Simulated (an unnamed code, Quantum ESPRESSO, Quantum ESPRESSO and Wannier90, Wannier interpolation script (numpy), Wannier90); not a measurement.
**honeycomb GaAs sheet capped with I on both sides: intrinsic spin Hall effect**

Aim: the intrinsic spin Hall conductivity of honeycomb GaAs sheet capped with I on both sides and its change with filling.

Calculated with Quantum ESPRESSO and Wannier90; PBE, plane waves, spinors with spin–orbit coupling; Wannier interpolation.

## (1) The starting structure

The cell holds 4 atoms: 1 Ga, 1 As and 2 I. Its edges and angles: a = 4.245 Å, b = 4.245 Å, c = 18.790 Å, α = 90.0°, β = 90.0°, γ = 120.0°. own sheet built from covalent radii, 13 A of vacuum; start for a relaxation. Vacuum lies along c.

 

## (2) Coarse relaxation

The built sheet is only a guess, so atoms and in-plane cell are relaxed first, cheaply: no spin–orbit coupling and a coarse mesh. The height of the cell is held.

File input.yaml:

```yaml
crystal:
  lattice:
    - [4.244949, 0.0, 0.0]
    - [-2.122474, 3.676234, 0.0]
    - [0.0, 0.0, 18.79]
  atoms:
    - { symbol: Ga, position: [0.33333333, 0.66666667, 0.51556679] }
    - { symbol: As, position: [0.66666667, 0.33333333, 0.48363491] }
    - { symbol: I, position: [0.33333333, 0.66666667, 0.65447046] }
    - { symbol: I, position: [0.66666667, 0.33333333, 0.34632783] }
kpoints:
  mp_grid: { grid: [5, 5, 1] }
scf:
  occupations: { method: fermi_dirac, width: 0.05 }
  max_iter: 100
hamiltonian:
  xc: pbe
relax:
  adjacent_minimum: "off"
  f_tol: 0.05
  max_steps: 40
  cell: { fix: [c, alpha, beta] }
```

The run is started by

```bash
> dft run input.yaml --threads 4 --pin off --max-ram 10240MiB --backend cpu --events-out ev --progress --plain --runs-dir out
```

Numbers of over 12 decimals in the logs are rounded to 6 here.

The program printed:

```text
Engine: dft, x86_64-unknown-linux-gnu
Pseudopotentials: kind: paw
Pseudopotential: Ga, paw, valence charge 13, recommended cutoff 420 eV (normal), Ga.paw
Pseudopotential: As, paw, valence charge 15, recommended cutoff 420 eV (normal), As.paw
Pseudopotential: I, paw, valence charge 17, recommended cutoff 420 eV (normal), I.paw
Functional definition: PBE
  parameter kappa = 0.804
[...]
cell:  # Å, volume = 300.0667 Å³
    - [4.294179, -2.9202300924381335e-7, 0]
    - [-2.147089, 3.718869, 0]
    - [0, 0, 18.79]
  atoms:
    - { symbol: Ga, position: [0.333333, 0.666667, 0.518874] }
    - { symbol: As, position: [0.666667, 0.333333, 0.481923] }
    - { symbol: I, position: [0.333333, 0.666667, 0.654090] }
    - { symbol: I, position: [0.666667, 0.333333, 0.345113] }
[key lines of the parts left out:]
SCF converged after 8 iterations
Free energy (F): -23665.911159 eV
Fermi energy:    -0.255167 eV
P = ⅓ Tr σ = 0.0131 GPa (0.131 kbar)
```

Elapsed: 5.7 s, on 4 threads of AMD EPYC 9R14 (Zen 4), shared host; peak memory 0.7 GiB; 17 s of CPU time.

The steps of the relaxation:

```
step  energy less that of the first step (eV)  largest force component (eV/Å)  pressure (GPa)  volume (Å³)
   1                                   0.0000                          0.7773            0.19       293.23
   2                                  -0.0376                          0.1566           -0.01       295.95
   3                                  -0.0419                          0.1061            0.10       299.34
   4                                  -0.0427                          0.0118            0.01       300.07
  5*                                  -0.0431                          0.0118            0.01       300.07
```

Relaxation steps marked * repeat the geometry before them on a plane-wave basis chosen anew for their cell, so energy and pressure can jump there.

Forces are held to the 6 operations that the run works with; a distortion that breaks them can't arise in this run.

```
cell as run  before  after  change
      a (Å)   4.245  4.294  +1.2 %
      b (Å)   4.245  4.294  +1.2 %
```

The atoms that moved most (Å, along periodic axes as changes of fractional coordinates times the final cell, across vacuum about the mean position):

```
atom     dx     dy      dz  length
 Ga1  0.000  0.000   0.062   0.062
 As2  0.000  0.000  -0.032   0.032
  I4  0.000  0.000  -0.023   0.023
  I3  0.000  0.000  -0.007   0.007
```

Final coordinates:

```cif
data_structure
_symmetry_space_group_name_H-M 'P 1'
_symmetry_Int_Tables_number 1
_cell_length_a 4.2942
_cell_length_b 4.2942
_cell_length_c 18.7900
_cell_angle_alpha 90.000
_cell_angle_beta 90.000
_cell_angle_gamma 120.000
_cell_volume 300.07
loop_
_atom_site_label
_atom_site_type_symbol
_atom_site_fract_x
_atom_site_fract_y
_atom_site_fract_z
_atom_site_occupancy
Ga1 Ga 0.33333 0.66667 0.51887 1
As2 As 0.66667 0.33333 0.48192 1
I3 I 0.33333 0.66667 0.65409 1
I4 I 0.66667 0.33333 0.34511 1
```

## (3) Relaxation

A finer mesh and a tighter force limit carry the relaxation on; a new start also renews the basis for the changed cell.

File input.yaml:

```yaml
crystal:
  lattice:
    - [4.2941794659, -2.92e-07, 0.0]
    - [-2.14708948, 3.7188686519, 0.0]
    - [0.0, 0.0, 18.79]
  atoms:
    - { symbol: Ga, position: [0.3333333333, 0.6666666667, 0.5188735832] }
    - { symbol: As, position: [0.6666666667, 0.3333333333, 0.4819228181] }
    - { symbol: I, position: [0.3333333333, 0.6666666667, 0.6540901499] }
    - { symbol: I, position: [0.6666666667, 0.3333333333, 0.3451134388] }
kpoints:
  mp_grid: { grid: [7, 7, 1] }
scf:
  occupations: { method: fermi_dirac, width: 0.05 }
  max_iter: 100
hamiltonian:
  xc: pbe
relax:
  adjacent_minimum: "off"
  f_tol: 0.01
  max_steps: 60
  cell: { fix: [c, alpha, beta] }
```

The program printed:

```text
[...]
Crystal: 4 atoms, lattice volume = 300.067 Å³
Basis set: ecut = 420 eV, 5853 PW (Γ), exchange–correlation on 60×60×256 points (8 copies of the dense FFT grid, shifted against one another)
Bands: 38, of which v1, the nominal top of the filled ones, is band 31 counted from 1 (30 counted from 0)
Symmetry: 6 space group operations
[...]
k-points: 8 of 49 (time reversal used)
[...]
--- Relaxed structure (5 steps of the walk, 5 accepted, 1 SCFs on fresh bases) ---
[...]
cell:  # Å, volume = 298.7270 Å³
    - [4.284582, -2.913880695046197e-7, 0]
    - [-2.142291, 3.710557, 0]
    - [0, 0, 18.79]
  atoms:
    - { symbol: Ga, position: [0.333333, 0.666667, 0.519504] }
    - { symbol: As, position: [0.666667, 0.333333, 0.481475] }
    - { symbol: I, position: [0.333333, 0.666667, 0.654330] }
    - { symbol: I, position: [0.666667, 0.333333, 0.344691] }
[key lines of the parts left out:]
SCF converged after 6 iterations
Free energy (F): -23665.925276 eV
Fermi energy:    -0.189796 eV
P = ⅓ Tr σ = -0.0049 GPa (-0.049 kbar)
```

Wall time 7.1 s (4 threads); peak memory 0.75 GiB; 24 s of CPU time.

Step by step:

```
step  energy less that of the first step (eV)  largest force component (eV/Å)  pressure (GPa)  volume (Å³)
   1                                   0.0000                          0.1055           -0.03       300.07
   2                                  -0.0002                          0.0564           -0.06       298.42
   3                                  -0.0010                          0.0335            0.00       298.90
   4                                  -0.0010                          0.0240            0.00       298.85
   5                                  -0.0011                          0.0036            0.00       298.73
  6*                                  -0.0010                          0.0036            0.00       298.73
```

Relaxation steps marked * repeat the geometry before them on a plane-wave basis chosen anew for their cell, so energy and pressure can jump there.

The run keeps the 6 symmetry operations that it works with, so distortions that break them were not tested.

```
cell as run  before  after  change
      a (Å)   4.294  4.285  -0.2 %
      b (Å)   4.294  4.285  -0.2 %
```

The atoms that moved most (Å, along periodic axes as changes of fractional coordinates times the final cell, across vacuum about the mean position):

```
atom     dx     dy      dz  length
 Ga1  0.000  0.000   0.012   0.012
 As2  0.000  0.000  -0.008   0.008
  I4  0.000  0.000  -0.008   0.008
```

The relaxed structure:

```xyz
4
Lattice="4.2846 0.0000 0.0000 -2.1423 3.7106 0.0000 0.0000 0.0000 18.7900" Properties=species:S:1:pos:R:3
Ga    0.0000    2.4737    9.7615
As    2.1423    1.2369    9.0469
I     0.0000    2.4737   12.2949
I     2.1423    1.2369    6.4767
```

The relaxations use PAW potentials, the runs below norm-conserving ones.

## (4) The state with spin–orbit coupling

Without spin–orbit coupling the spin Hall conductivity of a non-magnetic crystal vanishes, so the run uses two-component states. It also sets the energy scale for the windows of the Wannier step.

File scf.in:

```
&control
  calculation = 'scf', prefix = 'w', outdir = './tmp', pseudo_dir = './pseudo'
/
&system
  ibrav = 0, nat = 4, ntyp = 3
  ecutwfc = 71
  occupations = 'smearing', smearing = 'fd', degauss = 0.003675
  nbnd = 55
  noncolin = .true., lspinorb = .true.
/
&electrons
  conv_thr = 1e-09, mixing_beta = 0.7, mixing_mode = 'TF', electron_maxstep = 100
/
CELL_PARAMETERS angstrom
 4.28458242 -0.00000029 0.00000000
 -2.14229096 3.71055736 -0.00000000
 0.00000000 -0.00000000 18.79000000
ATOMIC_SPECIES
 Ga 1.0 Ga.upf
 As 1.0 As.upf
 I 1.0 I.upf
ATOMIC_POSITIONS crystal
 Ga 0.33333333 0.66666667 0.51950387
 As 0.66666667 0.33333333 0.48147453
 I 0.33333333 0.66666667 0.65433048
 I 0.66666667 0.33333333 0.34469110
K_POINTS automatic
 6 6 1 0 0 0
```

The run is started by

```bash
> OMP_NUM_THREADS=1 mpirun -n 4 pw.x -nk 4 -in scf.in > scf.out
```

The program printed:

```text
[excerpt: banner, timings and solver notes left out]
Program PWSCF v.7.5 starts
     bravais-lattice index     =            0
     lattice parameter (alat)  =       8.0967  a.u.
     unit-cell volume          =    2015.9094 (a.u.)^3
     number of atoms/cell      =            4
     number of atomic types    =            3
     number of electrons       =        42.00
     number of Kohn-Sham states=           55
     kinetic-energy cutoff     =      71.0000  Ry
     charge density cutoff     =     284.0000  Ry
     scf convergence threshold =      1.0E-09
     mixing beta               =       0.7000
     number of iterations used =            8  TF        mixing
     Exchange-correlation= PBE
                           (   1   4   3   4   0   0   0)
     Non magnetic calculation with spin-orbit
     celldm(1)=   8.096687  celldm(2)=   0.000000  celldm(3)=   0.000000
     celldm(4)=   0.000000  celldm(5)=   0.000000  celldm(6)=   0.000000
     crystal axes: (cart. coord. in units of alat)
               a(1) = (   1.000000  -0.000000   0.000000 )
               a(2) = (  -0.500000   0.866025  -0.000000 )
               a(3) = (   0.000000  -0.000000   4.385492 )
     reciprocal axes: (cart. coord. in units 2 pi/alat)
               b(1) = (  1.000000  0.577350  0.000000 )
               b(2) = (  0.000000  1.154701  0.000000 )
               b(3) = (  0.000000  0.000000  0.228025 )
     PseudoPot. # 1 for Ga read from file:
     ./pseudo/Ga.upf
     Pseudo is Norm-conserving + core correction, Zval = 13.0
     Generated using ONCVPSP code by D. R. Hamann
     PseudoPot. # 2 for As read from file:
     ./pseudo/As.upf
     Pseudo is Norm-conserving + core correction, Zval = 15.0
     Generated using ONCVPSP code by D. R. Hamann
     PseudoPot. # 3 for I  read from file:
     ./pseudo/I.upf
     Pseudo is Norm-conserving + core correction, Zval =  7.0
     Generated using ONCVPSP code by D. R. Hamann
     atomic species   valence    mass     pseudopotential
     Ga               13.00     1.00000     Ga( 1.00)
     As               15.00     1.00000     As( 1.00)
     I                 7.00     1.00000     I ( 1.00)
      6 Sym. Ops. (no inversion) found
   Cartesian axes
     site n.     atom                  positions (alat units)
         1        Ga     tau(   1) = (   0.0000000   0.5773503   2.2782798  )
[... cut ...]
   -36.2346 -36.2346 -15.8621 -15.8477 -15.8391 -15.8276 -15.4310 -15.4046
   -15.3830 -15.3739 -15.3567 -15.3536 -13.6005 -13.5989 -12.5391 -12.5387
   -11.1241 -11.1237  -6.2847  -6.2695  -4.4900  -4.4242  -3.6769  -3.5367
    -3.3012  -3.1353  -2.4556  -2.3905  -2.2746  -2.1561  -1.5866  -1.5179
    -1.1432  -1.0890   0.9374   1.0268   1.5853   1.7049   2.9908   3.0393
     3.8212   3.8306   4.7595   4.7884   4.9373   4.9756   5.3996
          k = 0.1667 0.4811 0.0000 ( 20368 PWs)   bands (ev):
   -37.1057 -37.1057 -36.9911 -36.9910 -36.3860 -36.3860 -36.3298 -36.3298
   -36.2345 -36.2345 -15.8606 -15.8501 -15.8438 -15.8238 -15.4342 -15.4059
   -15.3834 -15.3751 -15.3575 -15.3533 -13.4403 -13.4386 -12.3986 -12.3983
   -10.8455 -10.8452  -6.9244  -6.8964  -4.5851  -4.5548  -4.1007  -3.9510
    -3.6636  -3.4249  -2.8452  -2.7992  -2.6209  -2.5094  -1.9426  -1.9196
    -1.4973  -1.4486   1.0775   1.1407   1.8476   1.9387   3.2070   3.2344
     4.4750   4.4834   5.0852   5.1036   5.6843   5.7306   6.0998
          k = 0.3333 0.5774 0.0000 ( 20373 PWs)   bands (ev):
   -37.1056 -37.1055 -36.9913 -36.9912 -36.3858 -36.3858 -36.3298 -36.3297
   -36.2348 -36.2348 -15.8612 -15.8530 -15.8451 -15.8183 -15.4405 -15.4026
   -15.3843 -15.3734 -15.3584 -15.3532 -13.3871 -13.3850 -12.3508 -12.3505
   -10.7342 -10.7340  -7.0752  -7.0303  -4.6072  -4.4803  -4.4636  -4.4113
    -3.6887  -3.4829  -2.8906  -2.7530  -2.7209  -2.4125  -2.2433  -2.1317
    -1.9901  -1.9212   1.2088   1.2574   2.5857   2.6910   4.0030   4.0111
     4.2725   4.3606   4.8944   4.9914   5.9464   5.9923   6.3654
     the Fermi energy is    -0.4781 ev
!    total energy              =    -416.85455044 Ry
     estimated scf accuracy    <          7.2E-10 Ry
     smearing contrib. (-TS)   =      -0.00013490 Ry
     internal energy E=F+TS    =    -416.85441554 Ry
     The total energy is F=E-TS. E is the sum of the following terms:
     one-electron contribution =   -1310.34879067 Ry
     hartree contribution      =     667.21634064 Ry
     xc contribution           =    -105.15063877 Ry
     ewald contribution        =     331.42867325 Ry
     convergence has been achieved in  24 iterations
     XML data file, charge density, pseudopotentials, collected wavefunctions
     Called by init_run:
     Called by electrons:
     Called by c_bands:
     Called by *egterg:
     Called by h_psi:
     General routines
     Parallel routines
=------------------------------------------------------------------------------=
   JOB DONE.
=------------------------------------------------------------------------------=
=------------------------------------------------------------------------------=
   JOB DONE.
=------------------------------------------------------------------------------=
```

This step gave:

| Item | Value |
| --- | --- |
| Fermi energy | -0.4781 eV |

The run, held to time reversal, converged; its Fermi energy lies at -0.48 eV on this program's zero.

## (5) Reference path

A path that lies mostly off the mesh serves as the test of the interpolation.

File bands.in:

```
&control
  calculation = 'bands', prefix = 'w', outdir = './tmp', pseudo_dir = './pseudo', verbosity = 'low'
/
&system
  ibrav = 0, nat = 4, ntyp = 3
  ecutwfc = 71
  occupations = 'smearing', smearing = 'fd', degauss = 0.003675
  nbnd = 55
  noncolin = .true., lspinorb = .true.
/
&electrons
  conv_thr = 1e-09, mixing_beta = 0.7, mixing_mode = 'TF', electron_maxstep = 100, diago_full_acc = .true.
/
CELL_PARAMETERS angstrom
 4.28458242 -0.00000029 0.00000000
 -2.14229096 3.71055736 -0.00000000
 0.00000000 -0.00000000 18.79000000
ATOMIC_SPECIES
 Ga 1.0 Ga.upf
 As 1.0 As.upf
 I 1.0 I.upf
ATOMIC_POSITIONS crystal
 Ga 0.33333333 0.66666667 0.51950387
 As 0.66666667 0.33333333 0.48147453
 I 0.33333333 0.66666667 0.65433048
 I 0.66666667 0.33333333 0.34469110
K_POINTS crystal_b
4
 0.00000000 0.00000000 0.00000000 10
 0.50000000 0.00000000 0.00000000 10
 0.33333333 0.33333333 -0.00000000 10
 0.00000000 0.00000000 0.00000000 10
```

The run is started by

```bash
> OMP_NUM_THREADS=1 mpirun -n 4 pw.x -nk 4 -in bands.in > bands.out
```

The program printed:

```text
[excerpt: banner, timings and solver notes left out]
[banner, memory and clock lines left out]
     bravais-lattice index     =            0
     lattice parameter (alat)  =       8.0967  a.u.
     unit-cell volume          =    2015.9094 (a.u.)^3
     number of atoms/cell      =            4
     number of atomic types    =            3
     number of electrons       =        42.00
     number of Kohn-Sham states=           55
     kinetic-energy cutoff     =      71.0000  Ry
     charge density cutoff     =     284.0000  Ry
     Exchange-correlation= PBE
[...]
-37.1057 -37.1057 -36.9912 -36.9912 -36.3860 -36.3860 -36.3297 -36.3297
   -36.2348 -36.2348 -15.8556 -15.8556 -15.8314 -15.8314 -15.4160 -15.4160
   -15.3767 -15.3767 -15.3510 -15.3510 -13.8528 -13.8528 -12.7513 -12.7513
   -11.4621 -11.4621  -5.8296  -5.8296  -3.6005  -3.6005  -2.6198  -2.6198
    -2.2675  -2.2675  -1.6717  -1.6717  -0.9883  -0.9883  -0.8998  -0.8998
    -0.8004  -0.8004  -0.3507  -0.3507   0.8219   0.8219   3.1321   3.1321
     3.2754   3.2754   3.6768   3.6768   3.9913   3.9913   4.6803
     XML data file, pseudopotentials, collected wavefunctions
```

## (6) States on the Wannier mesh

This interface needs every point of a uniform mesh, without symmetry, and many empty states for the outer window.

File nscf.in:

```
&control
  calculation = 'nscf', prefix = 'w', outdir = './tmp', pseudo_dir = './pseudo', verbosity = 'low'
/
&system
  ibrav = 0, nat = 4, ntyp = 3
  ecutwfc = 71
  occupations = 'smearing', smearing = 'fd', degauss = 0.003675
  nbnd = 127
  noncolin = .true., lspinorb = .true.
  nosym = .true., noinv = .true.
/
&electrons
  conv_thr = 1e-09, mixing_beta = 0.7, mixing_mode = 'TF', electron_maxstep = 100, diago_full_acc = .true.
/
CELL_PARAMETERS angstrom
 4.28458242 -0.00000029 0.00000000
 -2.14229096 3.71055736 -0.00000000
 0.00000000 -0.00000000 18.79000000
ATOMIC_SPECIES
 Ga 1.0 Ga.upf
 As 1.0 As.upf
 I 1.0 I.upf
ATOMIC_POSITIONS crystal
 Ga 0.33333333 0.66666667 0.51950387
 As 0.66666667 0.33333333 0.48147453
 I 0.33333333 0.66666667 0.65433048
 I 0.66666667 0.33333333 0.34469110
K_POINTS crystal
16
 0.0000000000 0.0000000000 0.0000000000 0.06250000
 0.0000000000 0.2500000000 0.0000000000 0.06250000
 0.0000000000 0.5000000000 0.0000000000 0.06250000
 ... (the rest of the uniform mesh)
```

The run is started by

```bash
> OMP_NUM_THREADS=1 mpirun -n 4 pw.x -nk 4 -in nscf.in > nscf.out
```

The program printed:

```text
[excerpt: banner, timings and solver notes left out]
[banner, memory and clock lines left out]
     bravais-lattice index     =            0
     lattice parameter (alat)  =       8.0967  a.u.
     unit-cell volume          =    2015.9094 (a.u.)^3
     number of atoms/cell      =            4
     number of atomic types    =            3
     number of electrons       =        42.00
     number of Kohn-Sham states=          127
     kinetic-energy cutoff     =      71.0000  Ry
     charge density cutoff     =     284.0000  Ry
[...]
10.9156  10.9249  11.4088  11.4307  11.6023  11.6200  12.3054  12.3141
    12.5729  12.5934  12.8884  12.9343  12.9814  13.0162  13.4594  13.4995
    13.5834  13.6100  13.7615  13.8211  13.9185  13.9571  14.5276  14.5340
    14.6983  14.7046  14.8176  14.8211  15.1905  15.2006  15.2176  15.2353
    15.5878  15.6193  15.7424  15.7609  15.9745  15.9824  16.6540
     the Fermi energy is    -0.5452 ev
     (compare with:    -0.4781 eV, computed in scf)
     XML data file, pseudopotentials, collected wavefunctions
```

## (7) The interface to Wannier90

Overlaps between neighbouring points give spreads and the position operator; the spin matrices serve the spin current.

File pw2wan.in:

```
&inputpp
  outdir = './tmp', prefix = 'w', seedname = 'w'
  write_mmn = .true., write_amn = .true., write_spn = .true., spn_formatted = .true.
/
```

The run is started by

```bash
> OMP_NUM_THREADS=1 mpirun -n 4 pw2wannier90.x -in pw2wan.in > pw2wannier90.out
```

The program printed:

```text
[excerpt: banner, timings and solver notes left out]
[banner, memory and clock lines left out]
     Reading nscf_save data
     ./tmp/w.save/
     IMPORTANT: XC functional enforced from input :
     Exchange-correlation= PBE
                           (   1   4   3   4   0   0   0)
     Any further DFT definition will be discarded
     Please, verify this is what you really want
     Reading collected, re-writing distributed wavefunctions
      Spin CASE ( non-collinear )
  Wannier mode is: standalone
  -----------------
  *** Reading nnkp
  -----------------
[...]
-0.000005    0.577353    2.278263  1  1  1    1.000000
[... cut ...]
  *** Compute  A projections
  Number of local k points =       16
  AMN calculated
  ---------------
  *** Compute  M
  ---------------
  Number of local k points =       16
  MMN calculated
  ------------------
  *** Compute  Spin
  ------------------
  Number of local k points =       16
  SPIN calculated
  *** Orbital terms are not computed
  *** SHC terms are not computed
  ----------------
  *** Write bands
  ----------------
  *** Plot info is not printed
  *** Parity info is not printed
  ------------
  *** Stop pp
  ------------
     Internal routines:
     Internal routines:
```

[end of part 1 of 3]

[Logs and program files are shortened in this print: banners, set-up blocks, solver, clock and traceback lines can be left out without a mark of their own.]

[Logs are printed without paths, hosts, clocks, repeated set-up lines and the standing remarks that a program may print on its own settings, such as how far it seeks lower states.]

[Hosts, paths, dates, database ids (printed as entryN), source tags and the programs' standing remarks are cut or masked in the printed files.]

[Where a cell is said to come from a database of computed structures, the database is the Materials Project.]

[Lattice constants of own cells that a recipe calls measured were typed without a cited source.]
